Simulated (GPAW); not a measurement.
# Work function of 2H-CrSe2 monolayer at several levels, part 2 of 2

Wanted: work functions and dipole of 2H-CrSe2 monolayer, with the cost of each level. Where a layer proves gapped, the work function hangs on where the smearing puts the Fermi level, and the band edges take its place.

GPAW 26.7.0; GPAW, PAW setups; layer in a repeated cell with vacuum, relaxation of atoms and in-plane cell (the session's first sound run).

So far, upper work function (eV): step 3 (plane waves, PBE) 4.91; step 6 (LDA) 5.18; step 7 (RPBE) 4.80; step 8 (GPAW, PAW setups) 5.29; step 9 (mode fd, grid spacing 0.18 Å, PBE, GPAW) 4.91.

**10. Atomic orbitals: mode = "lcao"**

Atom-centred orbitals end a few angstrom from the surface, which tests how much the density's tail matters.

run.py reads:

```python
import json
import numpy as np
from ase import Atoms
from gpaw import GPAW

slab = Atoms(
    ['Se', 'Cr', 'Se'],
    positions=[
        [-0.00000, 1.85339, 7.00000],
        [-0.00000, -0.00000, 8.57473],
        [-0.00000, 1.85339, 10.14948]],
    cell=[[3.21017, -0.0, 0.0], [-1.60508, 2.78008, 0.0], [0.0, 0.0, 17.1495]],
    pbc=[True, True, False])

slab.calc = GPAW(mode='lcao', basis='dzp', h=0.18, xc='PBE', kpts={'size': (12, 12, 1), 'gamma': True},
                 occupations={'name': 'fermi-dirac', 'width': 0.05}, nbands='120%',
                 convergence={'density': 1e-05}, maxiter=200,
                 poissonsolver={'dipolelayer': 'xy'},
                 symmetry={'tolerance': 1e-3}, txt='slab.txt')
result = {}
energy = slab.get_potential_energy()
fermi = slab.calc.get_fermi_level()
v = slab.calc.get_electrostatic_potential().mean((0, 1)) - fermi
n = slab.calc.get_pseudo_density().mean((0, 1))
L = slab.cell[2, 2]
z = np.arange(len(v)) * L / len(v)
low, high = slab.positions[:, 2].min(), slab.positions[:, 2].max()
below, above = np.interp([low - 4.8, high + 4.8], z, v)
slopes = [np.interp(x, z, np.gradient(v, z)) for x in (low - 4.8, high + 4.8)]
eps = np.array([[slab.calc.get_eigenvalues(k, s) for k in range(len(slab.calc.get_ibz_k_points()))]
                for s in range(slab.calc.get_number_of_spins())]) - fermi
top, bottom = eps[eps < 0].max(), eps[eps > 0].min()
dipole = slab.get_dipole_moment()[2]
print(f'energy {energy:.4f} eV, Fermi level {fermi:.4f} eV, dipole {dipole:.5f} e A')
print(f'potential 4.8 A off the faces, from the Fermi level: lower {below:.4f} eV, upper {above:.4f} eV')
print(f'slope of the potential there: lower {slopes[0]:.5f}, upper {slopes[1]:.5f} eV/A')
print(f'nearest levels on the mesh: {top:.4f} and {bottom:.4f} eV')
print('magnetic moment', round(slab.get_magnetic_moment(), 3))
result.update(energy=energy, fermi=fermi, dipole=dipole, below=below, above=above, slopes=slopes, edges=[top, bottom],
              z=z.tolist(), v=v.tolist(), n=n.tolist(), positions=slab.positions.tolist(),
              forces=slab.get_forces(apply_constraint=False).tolist(), moments=slab.get_magnetic_moments().tolist())
json.dump(result, open('result.json', 'w'))
```

Started as:

```sh
> OMP_NUM_THREADS=1 OPENBLAS_NUM_THREADS=1 python run.py
```

Wall time 37 s (1 thread of Arm Neoverse V2, shared host); peak memory 0.22 GiB.

This step gave:

```
dipole along the normal                    : -1.98e-4 e·Å
levels nearest the Fermi level on the mesh : -0.3670, 0.3606 eV from the Fermi level
upper work function                        : 4.743 eV
lower work function                        : 4.738 eV
upper ionisation energy                    : 5.110 eV
```

Electrostatic potential energy of an electron (without an applied field's), less the Fermi level, planar mean against z:

```
z (Å)  electrostatic potential energy of an electron (without an applied field's), less the Fermi level, planar mean (eV)
  0.0                                                                                                                4.74
  0.5                                                                                                                4.74
  1.0                                                                                                                4.74
  1.5                                                                                                                4.74
  2.0                                                                                                                4.74
  2.5                                                                                                                4.74
  3.0                                                                                                                4.74
  3.5                                                                                                                4.74
  4.0                                                                                                                4.74
  4.5                                                                                                                4.73
  5.0                                                                                                                4.68
  5.5                                                                                                                4.25
  6.0                                                                                                                2.02
  6.5                                                                                                               -7.17
  7.0                                                                                                               -22.1
  7.5                                                                                                               -8.93
  8.0                                                                                                               -5.99
  8.5                                                                                                               -13.9
  9.0                                                                                                               -8.23
  9.5                                                                                                               -6.11
 10.0                                                                                                               -20.2
 10.5                                                                                                               -12.5
 11.0                                                                                                               0.406
 11.5                                                                                                                3.90
 12.0                                                                                                                4.62
 12.5                                                                                                                4.73
 13.0                                                                                                                4.74
 13.5                                                                                                                4.74
 14.0                                                                                                                4.74
 14.5                                                                                                                4.74
 15.0                                                                                                                4.74
 15.5                                                                                                                4.74
 16.0                                                                                                                4.74
 16.5                                                                                                                4.74
 17.0                                                                                                                4.74
```

The highest filled level lies 0.367 eV under the Fermi level, so the ionisation energy from the upper face is 4.743 + 0.367 = 5.110 eV, against 5.277 eV in the base run.

**11. All levels side by side**

Times are for 1 thread of Arm Neoverse V2, shared host. The runs compared:

```
no.         run  upper ionisation energy (eV)   time  memory (GiB)
  1          pw                         5.277   16 s          0.17
  2      revPBE                         5.170   15 s          0.17
  3  optPBE vdW                         5.514   21 s          0.27
  4         LDA                         5.555   21 s          0.16
  5        RPBE                         5.168   15 s          0.17
  6     vdW DF2                         5.657   20 s          0.27
  7          fd                         5.279  100 s          0.34
  8        lcao                         5.110   37 s          0.22
```

**12. Side by side**

Results and costs are gathered.

This step: comparison of work functions, dipole and cost (GPAW 26.7.0).

Ladder, by row:

```csv
step,code,"work function, upper (eV)","work function, lower (eV)",dipole (e Å),wall time (s),peak memory (GiB),threads
pw,GPAW,4.905,4.9,2.28e-5,16.01,0.17,1
revPBE,GPAW,4.799,4.794,2.22e-5,15.05,0.17,1
optPBE-vdW,GPAW,5.146,5.141,2.33e-5,20.87,0.27,1
LDA,GPAW,5.181,5.176,2.59e-5,21.33,0.16,1
RPBE,GPAW,4.797,4.792,2.20e-5,15.09,0.17,1
vdW-DF2,GPAW,5.292,5.287,2.38e-5,20,0.27,1
fd,GPAW,4.908,4.903,-1.97e-4,99.65,0.34,1
lcao,GPAW,4.743,4.738,-1.98e-4,36.85,0.22,1
```

**13. A changed run**

One more run, with changed settings.

This step: GPAW, PAW setups; slab in vacuum (GPAW 26.7.0).

run.py: that of step 10 with these lines changed.

```diff
@@ -3,3 +3,3 @@
 from ase import Atoms
-from gpaw import GPAW
+from gpaw import GPAW, PW
 
@@ -14,5 +14,5 @@
 
-slab.calc = GPAW(mode='lcao', basis='dzp', h=0.18, xc='PBE', kpts={'size': (12, 12, 1), 'gamma': True},
-                 occupations={'name': 'fermi-dirac', 'width': 0.05}, nbands='120%',
-                 convergence={'density': 1e-05}, maxiter=200,
+slab.calc = GPAW(mode=PW(400), xc='PBE', kpts={'size': (12, 12, 1), 'gamma': True},
+                 occupations={'name': 'fermi-dirac', 'width': 0.05}, nbands='80%',
+                 convergence={'density': 1e-05}, maxiter=100,
                  poissonsolver={'dipolelayer': 'xy'},
```

Run time: 0.79 s. Hardware: 1 thread; peak memory 0.1 GiB.

The input was rejected at the start.

The program's message: “ValueError: Too few bands! Electrons: 18.0, bands: 80%”

The change that led to it: nbands = "80 % of the filled bands".

**14. Results**

| Item | Value |
| --- | --- |
| work function, both faces (Fermi level placed in the gap by the smearing) | 4.91 eV |
| ionisation energy from the upper face (highest filled level on the mesh) | 5.28 eV |
| electron affinity from the upper face (lowest empty Kohn-Sham level on the mesh) | 4.53 eV |
| dipole along the normal | 2.3e-5 e Å, near the numerical noise |

With plane waves and PBE the ionisation energy from the upper face is 5.28 eV and the Kohn-Sham electron affinity 4.53 eV. The levels nearest the Fermi level on the mesh lie 0.742 eV apart, so the slab is gapped there: the smearing puts the Fermi level inside the gap, and from either face the ionisation energy is the work function plus 0.37 eV. Both are Kohn-Sham levels on the mesh, and semilocal gaps are too small, so the affinity tends to come out too large and the ionisation energy too small. Work functions of a gapped slab move with the place of the Fermi level in the gap; over the runs without a planted fault the highest filled level on the mesh lies 5.11 (lcao) to 5.66 eV (vdW-DF2) under the upper vacuum level. The runs had no spin polarisation, so a magnetic state, which thin layers of d-metal atoms can have, wasn't tested. The layer's cell and atoms come from the relaxation; spin-orbit coupling and temperature are left out.

[Logs are printed without paths, hosts, clocks, repeated set-up lines and the standing remarks that a program may print on its own settings, such as how far it seeks lower states.]

[Hosts, paths, dates, database ids (printed as entryN), source tags and the programs' standing remarks are cut or masked in the printed files.]
